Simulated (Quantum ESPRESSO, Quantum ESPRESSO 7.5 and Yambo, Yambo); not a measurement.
# WO2 (2H monolayer): G0W0 with Yambo, start to end

How does a plane-wave GW calculation on WO2 (2H monolayer) run from the first input to the gap?

Calculated with Quantum ESPRESSO 7.5 and Yambo 5.3.0; PBE and many-body steps on it, plane waves.

## Step 1: Set-up

The cell holds 3 atoms: 1 W and 2 O. Cell: a = 2.834 Å, b = 2.834 Å, c = 15.000 Å, α = 90.0°, β = 90.0°, γ = 120.0°. Vacuum lies along c.

The structure was relaxed with PBE. The runs that relaxed it are not among those shown. Spin-orbit coupling is left out unless a step names it.

## Step 2: Ground state

This step: Quantum ESPRESSO 7.5; DFT, PBE, plane waves, norm-conserving pseudopotentials.

The ground-state density comes first.

File pw.in:

```
&control
  calculation = 'scf'
  prefix = 'x'
  outdir = 'o'
  pseudo_dir = 'pseudo'
/
&system
  ibrav = 0
  nat = 3
  ntyp = 2
  ecutwfc = 72.0
  nbnd = 18
  force_symmorphic = .true.
/
&electrons
  conv_thr = 1e-10
  electron_maxstep = 80
  mixing_beta = 0.5
/
ATOMIC_SPECIES
  W 183.84 W.upf
  O 15.999 O.upf
CELL_PARAMETERS angstrom
  2.8338683982 -0.0000000000 0.0000000000
  -1.4169341991 2.4542020238 0.0000000000
  0.0000000000 0.0000000000 15.0000000000
ATOMIC_POSITIONS crystal
  W 0.3333333333 0.6666666667 0.5000000000
  O 0.6666666667 0.3333333333 0.5822991470
  O 0.6666666667 0.3333333333 0.4177008530
K_POINTS automatic
  12 12 1 0 0 0
```

Run with:

```sh
$ OMP_NUM_THREADS=1 mpirun -n 4 pw.x -nk 4 -in pw.in > pw.out
```

The program printed:

```text
Program PWSCF v.7.5 starts

     This program is part of the open-source Quantum ESPRESSO suite
     for quantum simulation of materials; please cite
         "P. Giannozzi et al., J. Phys.:Condens. Matter 21 395502 (2009);
         "P. Giannozzi et al., J. Phys.:Condens. Matter 29 465901 (2017);
         "P. Giannozzi et al., J. Chem. Phys. 152 154105 (2020);
     in publications or presentations arising from this work. More details at
     Message from routine setup:
     using ibrav=0 with symmetry is DISCOURAGED, use correct ibrav instead

     G-vector sticks info

     bravais-lattice index     =            0
     lattice parameter (alat)  =       5.3552  a.u.
     unit-cell volume          =     704.0084 (a.u.)^3
     number of atoms/cell      =            3
     number of atomic types    =            2
     number of electrons       =        26.00
     number of Kohn-Sham states=           18
     kinetic-energy cutoff     =      72.0000  Ry
     charge density cutoff     =     288.0000  Ry
     scf convergence threshold =      1.0E-10
     mixing beta               =       0.5000
     number of iterations used =            8  plain     mixing
     Exchange-correlation= PBE
                           (   1   4   3   4   0   0   0)

     celldm(1)=   5.355235  celldm(2)=   0.000000  celldm(3)=   0.000000
     celldm(4)=   0.000000  celldm(5)=   0.000000  celldm(6)=   0.000000

     crystal axes: (cart. coord. in units of alat)
               a(1) = (   1.000000  -0.000000   0.000000 )
               a(2) = (  -0.500000   0.866025   0.000000 )
               a(3) = (   0.000000   0.000000   5.293118 )

     reciprocal axes: (cart. coord. in units 2 pi/alat)
               b(1) = (  1.000000  0.577350 -0.000000 )
               b(2) = (  0.000000  1.154701 -0.000000 )
               b(3) = ( -0.000000 -0.000000  0.188925 )
     Pseudo is Norm-conserving + core correction, Zval = 14.0
     Generated using ONCVPSP code by D. R. Hamann
     Using radial grid of 1396 points,  8 beta functions with:
     Pseudo is Norm-conserving + core correction, Zval =  6.0
     Generated using ONCVPSP code by D. R. Hamann
     Using radial grid of  936 points,  5 beta functions with:
     W                14.00   183.84000     W ( 1.00)
     O                 6.00    15.99900     O ( 1.00)

     12 Sym. Ops. (no inversion) found

   Cartesian axes

     site n.     atom                  positions (alat units)
         1        W      tau(   1) = (  -0.0000000   0.5773503   2.6465590  )
         2        O      tau(   2) = (   0.5000000   0.2886751   3.0821781  )
         3        O      tau(   3) = (   0.5000000   0.2886751   2.2109399  )

     number of k points=    19
                       cart. coord. in units 2pi/alat
        k(    1) = (   0.0000000   0.0000000   0.0000000), wk =   0.0138889
        k(    2) = (   0.0000000   0.0962250   0.0000000), wk =   0.0833333
        k(    3) = (   0.0000000   0.1924501   0.0000000), wk =   0.0833333
        k(    4) = (   0.0000000   0.2886751   0.0000000), wk =   0.0833333
        k(    5) = (   0.0000000   0.3849002   0.0000000), wk =   0.0833333
        k(    6) = (   0.0000000   0.4811252   0.0000000), wk =   0.0833333
        k(    7) = (   0.0000000  -0.5773503   0.0000000), wk =   0.0416667
        k(    8) = (   0.0833333   0.1443376   0.0000000), wk =   0.0833333
        k(    9) = (   0.0833333   0.2405626   0.0000000), wk =   0.1666667
        k(   10) = (   0.0833333   0.3367877   0.0000000), wk =   0.1666667
     [... 7 further rows ...]
        k(   18) = (   0.2500000   0.5292377   0.0000000), wk =   0.1666667
        k(   19) = (   0.3333333   0.5773503   0.0000000), wk =   0.0277778

     Dense  grid:    58047 G-vectors     FFT dimensions: (  30,  30, 160)

     Initial potential from superposition of free atoms

     starting charge      25.9995, renormalised to      26.0000
     Starting wfcs are   18 randomized atomic wfcs

     per-process dynamical memory:    50.2 Mb

     Self-consistent Calculation

     iteration #  1     ecut=    72.00 Ry     beta= 0.50

     total energy              =    -217.58354971 Ry
     estimated scf accuracy    <       0.85796588 Ry

     iteration #  2     ecut=    72.00 Ry     beta= 0.50

     total energy              =    -217.71526558 Ry
     estimated scf accuracy    <       1.33296698 Ry

     iteration #  3     ecut=    72.00 Ry     beta= 0.50

     total energy              =    -217.95422881 Ry
     estimated scf accuracy    <       0.01712511 Ry

     iteration #  4     ecut=    72.00 Ry     beta= 0.50

     total energy              =    -217.95770942 Ry
     estimated scf accuracy    <       0.00330943 Ry

     iteration #  5     ecut=    72.00 Ry     beta= 0.50

     total energy              =    -217.95829837 Ry
     estimated scf accuracy    <       0.00039655 Ry

     iteration #  6     ecut=    72.00 Ry     beta= 0.50

     total energy              =    -217.95839710 Ry
     estimated scf accuracy    <       0.00002497 Ry

     iteration #  7     ecut=    72.00 Ry     beta= 0.50

     total energy              =    -217.95840030 Ry
     estimated scf accuracy    <       0.00000254 Ry

     iteration #  8     ecut=    72.00 Ry     beta= 0.50

     total energy              =    -217.95840089 Ry
     estimated scf accuracy    <       0.00000008 Ry

     iteration #  9     ecut=    72.00 Ry     beta= 0.50

     total energy              =    -217.95840091 Ry
     estimated scf accuracy    <          3.2E-09 Ry

     iteration # 10     ecut=    72.00 Ry     beta= 0.50

     total energy              =    -217.95840091 Ry
     estimated scf accuracy    <          2.9E-09 Ry

     iteration # 11     ecut=    72.00 Ry     beta= 0.50

     End of self-consistent calculation

          k = 0.0000 0.0000 0.0000 (  7283 PWs)   bands (ev):

   -75.5264 -39.8501 -39.2894 -39.2894 -20.9683 -18.9764  -8.1584  -5.9023
    -5.9023  -4.4655  -4.4655  -3.4807   0.0511   1.9469   1.9469   2.9037
     2.9747   2.9747

          k = 0.0000 0.0962 0.0000 (  7265 PWs)   bands (ev):

   -75.5209 -39.8346 -39.3673 -39.3058 -20.8602 -19.0067  -7.9880  -6.1619
    -5.7631  -4.7286  -4.5998  -3.3216  -0.1857   1.9806   2.0768   2.8512
     3.1587   3.3447

          k = 0.0000 0.1925 0.0000 (  7273 PWs)   bands (ev):

   -75.5060 -39.7922 -39.5755 -39.3500 -20.5721 -19.0904  -7.6073  -6.6280
    -5.3858  -5.2096  -4.9376  -3.1753  -0.8299   2.1112   2.4189   2.7470
     3.6282   4.4891

          k = 0.0000 0.2887 0.0000 (  7239 PWs)   bands (ev):

     [... further k-points ...]

     highest occupied, lowest unoccupied level (ev):     0.0511    1.4167

!    total energy              =    -217.95840091 Ry
     estimated scf accuracy    <          7.1E-11 Ry

     The total energy is the sum of the following terms:
     one-electron contribution =   -1012.17951869 Ry
     hartree contribution      =     507.01120363 Ry
     xc contribution           =     -49.77855026 Ry
     ewald contribution        =     336.98846441 Ry

     convergence has been achieved in  11 iterations

     XML data file, charge density, pseudopotentials, collected wavefunctions

=------------------------------------------------------------------------------=
   JOB DONE.
=------------------------------------------------------------------------------=
```

Run time: 13 s. Hardware: 4 MPI ranks of Arm Neoverse V1, shared host; peak memory 0.37 GiB; 50 s of CPU time.

Numbers from this step:

```yaml
total_energy: -2965.4751 eV
gap: 1.366 eV
k_of_the_valence_top: 0, 0, 0
k_of_the_conduction_bottom: 0.3333, 0.3333, 0
least_direct_gap: 1.896 eV
```

The gap is indirect, with the least direct gap 0.53 eV higher.

## Step 3: Bands along the symmetry lines

The cheap functional maps the bands first; the places of the edges decide which points the dearer methods must see.

File pw.in:

```
&control
  calculation = 'bands'
  prefix = 'x'
  outdir = 'o'
  pseudo_dir = 'pseudo'
/
&system
  ibrav = 0
  nat = 3
  ntyp = 2
  ecutwfc = 72.0
  nbnd = 19
  force_symmorphic = .true.
/
&electrons
  conv_thr = 1e-9
  electron_maxstep = 80
  diago_full_acc = .true.
  diago_thr_init = 5e-6
/
ATOMIC_SPECIES
  W 183.84 W.upf
  O 15.999 O.upf
CELL_PARAMETERS angstrom
  2.8338683982 -0.0000000000 0.0000000000
  -1.4169341991 2.4542020238 0.0000000000
  0.0000000000 0.0000000000 15.0000000000
ATOMIC_POSITIONS crystal
  W 0.3333333333 0.6666666667 0.5000000000
  O 0.6666666667 0.3333333333 0.5822991470
  O 0.6666666667 0.3333333333 0.4177008530
K_POINTS crystal
  25
  0.00000000 0.00000000 0.00000000 1
  0.06250000 0.00000000 0.00000000 1
  0.12500000 0.00000000 0.00000000 1
  0.18750000 0.00000000 0.00000000 1
  0.25000000 0.00000000 0.00000000 1
  0.31250000 0.00000000 0.00000000 1
  0.37500000 0.00000000 0.00000000 1
  0.43750000 0.00000000 0.00000000 1
  0.50000000 0.00000000 0.00000000 1
  0.47916667 0.04166667 0.00000000 1
  0.45833333 0.08333333 0.00000000 1
  0.43750000 0.12500000 0.00000000 1
  0.41666666 0.16666666 0.00000000 1
  0.39583333 0.20833333 0.00000000 1
  0.37500000 0.25000000 0.00000000 1
  0.35416666 0.29166666 0.00000000 1
  0.33333333 0.33333333 0.00000000 1
  0.29166666 0.29166666 0.00000000 1
  0.25000000 0.25000000 0.00000000 1
  0.20833333 0.20833333 0.00000000 1
  0.16666666 0.16666666 0.00000000 1
  0.12500000 0.12500000 0.00000000 1
  0.08333333 0.08333333 0.00000000 1
  0.04166667 0.04166667 0.00000000 1
  0.00000000 0.00000000 0.00000000 1
```

The program printed:

```text
[banner, memory and clock lines left out]
Program PWSCF v.7.5 starts

     Atomic positions and unit cell read from directory:
     o/x.save/

     Message from routine setup:
     using ibrav=0 with symmetry is DISCOURAGED, use correct ibrav instead

     G-vector sticks info

     bravais-lattice index     =            0
     lattice parameter (alat)  =       5.3552  a.u.
     unit-cell volume          =     704.0084 (a.u.)^3
     number of atoms/cell      =            3
     number of atomic types    =            2
     number of electrons       =        26.00
     number of Kohn-Sham states=           19
     kinetic-energy cutoff     =      72.0000  Ry
     charge density cutoff     =     288.0000  Ry
     Exchange-correlation= PBE
                           (   1   4   3   4   0   0   0)

     celldm(1)=   5.355235  celldm(2)=   0.000000  celldm(3)=   0.000000
     celldm(4)=   0.000000  celldm(5)=   0.000000  celldm(6)=   0.000000

     crystal axes: (cart. coord. in units of alat)
               a(1) = (   1.000000  -0.000000   0.000000 )
               a(2) = (  -0.500000   0.866025   0.000000 )
               a(3) = (   0.000000   0.000000   5.293118 )

     reciprocal axes: (cart. coord. in units 2 pi/alat)
               b(1) = (  1.000000  0.577350 -0.000000 )
               b(2) = (  0.000000  1.154701 -0.000000 )
               b(3) = ( -0.000000 -0.000000  0.188925 )
     Pseudo is Norm-conserving + core correction, Zval = 14.0
     Generated using ONCVPSP code by D. R. Hamann
     Using radial grid of 1396 points,  8 beta functions with:
     Pseudo is Norm-conserving + core correction, Zval =  6.0
     Generated using ONCVPSP code by D. R. Hamann
     Using radial grid of  936 points,  5 beta functions with:
     W                14.00   183.84000     W ( 1.00)
     O                 6.00    15.99900     O ( 1.00)

     12 Sym. Ops. (no inversion) found

   Cartesian axes

     site n.     atom                  positions (alat units)
         1        W      tau(   1) = (  -0.0000000   0.5773503   2.6465590  )
         2        O      tau(   2) = (   0.5000000   0.2886751   3.0821781  )
         3        O      tau(   3) = (   0.5000000   0.2886751   2.2109399  )

     number of k points=    25
                       cart. coord. in units 2pi/alat
        k(    1) = (   0.0000000   0.0000000   0.0000000), wk =   0.0800000
        k(    2) = (   0.0625000   0.0360844   0.0000000), wk =   0.0800000
        k(    3) = (   0.1250000   0.0721688   0.0000000), wk =   0.0800000
[...]
[... 13 further rows ...]
        k(   24) = (   0.0416667   0.0721688   0.0000000), wk =   0.0800000
        k(   25) = (   0.0000000   0.0000000   0.0000000), wk =   0.0800000

     Dense  grid:    58047 G-vectors     FFT dimensions: (  30,  30, 160)

     The potential is recalculated from file :
     o/x.save/charge-density

     Starting wfcs are   18 randomized atomic wfcs +    1 random wfcs

     Band Structure Calculation

     End of band structure calculation

          k = 0.0000 0.0000 0.0000 (  7283 PWs)   bands (ev):

   -75.5266 -39.8502 -39.2896 -39.2896 -20.9683 -18.9764  -8.1585  -5.9024
    -5.9024  -4.4655  -4.4655  -3.4807   0.0510   1.9469   1.9469   2.9036
     2.9746   2.9746   6.0723

          k = 0.0625 0.0361 0.0000 (  7267 PWs)   bands (ev):

   -75.5235 -39.8414 -39.3339 -39.2989 -20.9067 -18.9936  -8.0608  -6.0555
[...]
3.0801   3.1574   5.9319

          k = 0.1250 0.0722 0.0000 (  7267 PWs)   bands (ev):

[...]
3.3680   3.8481   6.2442

[...]
k = 0.0417 0.0722 0.0000 (  7275 PWs)   bands (ev):

[...]
3.1147   3.2386   6.2238

          k = 0.0000 0.0000 0.0000 (  7283 PWs)   bands (ev):

   -75.5266 -39.8502 -39.2896 -39.2896 -20.9683 -18.9764  -8.1585  -5.9024
    -5.9024  -4.4655  -4.4655  -3.4807   0.0510   1.9468   1.9469   2.9036
     2.9746   2.9746   5.8267

     XML data file, pseudopotentials, collected wavefunctions
```

Wall time 5.8 s (4 MPI ranks); peak memory 0.29 GiB.

This step gave:

* gap: 1.366 eV
* k of the valence top: 0, 0, 0
* k of the conduction bottom: 0.3333, 0.3333, 0
* least direct gap: 1.896 eV

The gap is 1.366 eV, as in the run before at this level.

Electronic bands along the path, in eV, zero at the top of the highest filled band:

| point | band 10 | band 11 | band 12 | band 13 | band 14 | band 15 | band 16 | band 17 |
| --- | --- | --- | --- | --- | --- | --- | --- | --- |
| Γ | -4.52 | -4.52 | -3.53 | 0.00 | 1.90 | 1.90 | 2.85 | 2.92 |
| halfway | -5.40 | -4.94 | -3.27 | -1.58 | 2.36 | 2.72 | 2.87 | 4.16 |
| M | -6.09 | -4.04 | -3.53 | -1.45 | 3.18 | 3.64 | 3.65 | 5.14 |
| halfway | -5.10 | -4.56 | -3.59 | -1.72 | 2.25 | 3.98 | 4.21 | 5.07 |
| K | -5.73 | -4.45 | -3.89 | -1.60 | 1.37 | 4.38 | 4.52 | 5.04 |
| halfway | -5.34 | -4.76 | -3.18 | -1.91 | 2.44 | 3.00 | 3.01 | 4.39 |
| Γ | -4.52 | -4.52 | -3.53 | 0.00 | 1.90 | 1.90 | 2.85 | 2.92 |

## Step 4: Empty states on the mesh, 9×9×1 mesh, 95 bands

The sums over transitions need many empty states on a uniform mesh; this step solves for them.

File pw.in:

```
&control
  calculation = 'nscf'
  prefix = 'x'
  outdir = 'o'
  pseudo_dir = 'pseudo'
/
&system
  ibrav = 0
  nat = 3
  ntyp = 2
  ecutwfc = 72.0
  nbnd = 95
  force_symmorphic = .true.
/
&electrons
  conv_thr = 1e-9
  electron_maxstep = 80
  diago_full_acc = .true.
  diago_thr_init = 5e-6
/
ATOMIC_SPECIES
  W 183.84 W.upf
  O 15.999 O.upf
CELL_PARAMETERS angstrom
  2.8338683982 -0.0000000000 0.0000000000
  -1.4169341991 2.4542020238 0.0000000000
  0.0000000000 0.0000000000 15.0000000000
ATOMIC_POSITIONS crystal
  W 0.3333333333 0.6666666667 0.5000000000
  O 0.6666666667 0.3333333333 0.5822991470
  O 0.6666666667 0.3333333333 0.4177008530
K_POINTS automatic
  9 9 1 0 0 0
```

The program printed:

```text
[banner, memory and clock lines left out]
Program PWSCF v.7.5 starts

     Atomic positions and unit cell read from directory:
     o/x.save/

     Message from routine setup:
     using ibrav=0 with symmetry is DISCOURAGED, use correct ibrav instead

     G-vector sticks info

     bravais-lattice index     =            0
     lattice parameter (alat)  =       5.3552  a.u.
     unit-cell volume          =     704.0084 (a.u.)^3
     number of atoms/cell      =            3
     number of atomic types    =            2
     number of electrons       =        26.00
     number of Kohn-Sham states=           95
     kinetic-energy cutoff     =      72.0000  Ry
     charge density cutoff     =     288.0000  Ry
     Exchange-correlation= PBE
                           (   1   4   3   4   0   0   0)

     celldm(1)=   5.355235  celldm(2)=   0.000000  celldm(3)=   0.000000
     celldm(4)=   0.000000  celldm(5)=   0.000000  celldm(6)=   0.000000

     crystal axes: (cart. coord. in units of alat)
               a(1) = (   1.000000  -0.000000   0.000000 )
               a(2) = (  -0.500000   0.866025   0.000000 )
               a(3) = (   0.000000   0.000000   5.293118 )

     reciprocal axes: (cart. coord. in units 2 pi/alat)
               b(1) = (  1.000000  0.577350 -0.000000 )
               b(2) = (  0.000000  1.154701 -0.000000 )
               b(3) = ( -0.000000 -0.000000  0.188925 )
     Pseudo is Norm-conserving + core correction, Zval = 14.0
     Generated using ONCVPSP code by D. R. Hamann
     Using radial grid of 1396 points,  8 beta functions with:
     Pseudo is Norm-conserving + core correction, Zval =  6.0
     Generated using ONCVPSP code by D. R. Hamann
     Using radial grid of  936 points,  5 beta functions with:
     W                14.00   183.84000     W ( 1.00)
     O                 6.00    15.99900     O ( 1.00)

     12 Sym. Ops. (no inversion) found

   Cartesian axes

     site n.     atom                  positions (alat units)
         1        W      tau(   1) = (  -0.0000000   0.5773503   2.6465590  )
         2        O      tau(   2) = (   0.5000000   0.2886751   3.0821781  )
         3        O      tau(   3) = (   0.5000000   0.2886751   2.2109399  )

     number of k points=    12
                       cart. coord. in units 2pi/alat
        k(    1) = (   0.0000000   0.0000000   0.0000000), wk =   0.0246914
        k(    2) = (   0.0000000   0.1283001   0.0000000), wk =   0.1481481
        k(    3) = (   0.0000000   0.2566001   0.0000000), wk =   0.1481481
[...]
k(   11) = (   0.2222222   0.5132002   0.0000000), wk =   0.2962963
        k(   12) = (   0.3333333   0.5773503   0.0000000), wk =   0.0493827

     Dense  grid:    58047 G-vectors     FFT dimensions: (  30,  30, 160)

     The potential is recalculated from file :
     o/x.save/charge-density

     Starting wfcs are   18 randomized atomic wfcs +   77 random wfcs

     Band Structure Calculation

     End of band structure calculation

          k = 0.0000 0.0000 0.0000 (  7283 PWs)   bands (ev):

   -75.5266 -39.8502 -39.2896 -39.2896 -20.9683 -18.9764  -8.1585  -5.9024
    -5.9024  -4.4655  -4.4655  -3.4807   0.0510   1.9468   1.9468   2.9036
     2.9746   2.9746   5.8265   6.0727   7.3455   8.4380  10.6000  11.2128
[...]
42.9416  42.9416  44.6113  45.3618  45.4029  45.4029  46.3794

          k = 0.0000 0.1283 0.0000 (  7269 PWs)   bands (ev):

[...]
43.6693  44.5411  44.6388  45.0161  45.2660  46.3514  46.6254

          k = 0.0000 0.2566 0.0000 (  7249 PWs)   bands (ev):

[...]
39.3794  39.5236  40.5176  41.0095  41.0854  41.5956  41.5986  41.6875
    42.0588  42.6283  43.0218  43.3872  43.8456  44.0189  44.7172  44.7270
    44.8356  45.1365  46.0277  46.5509  46.8813  46.9994  47.2609

          k = 0.0000 0.3849 0.0000 (  7248 PWs)   bands (ev):

     [... further k-points ...]

     highest occupied, lowest unoccupied level (ev):     0.0510    1.4166

     XML data file, pseudopotentials, collected wavefunctions
```

It took 19 s on 4 MPI ranks; peak memory 0.48 GiB.

Numbers from this step:

* gap: 1.366 eV
* k of the valence top: 0, 0, 0
* k of the conduction bottom: 0.3333, 0.3333, 0
* least direct gap: 1.896 eV
* k points computed: 12
* lowest point of the top converged band, above the valence top: 46.33 eV

On this mesh the gap is 1.366 eV.

(Part 1 of 2 ends here.)

[Paths, hosts, dates, memory and timing lines, banners, echoed tables and standing remarks are left out of the program output.]

[Logs are printed without paths, hosts, clocks, repeated set-up lines and the standing remarks that a program may print on its own settings, such as how far it seeks lower states.]

[Runs of the session that timed out or met a known fault of the program may be left out.]

[Hosts, paths, dates, database ids (printed as entryN), source tags and the programs' standing remarks are cut or masked in the printed files.]
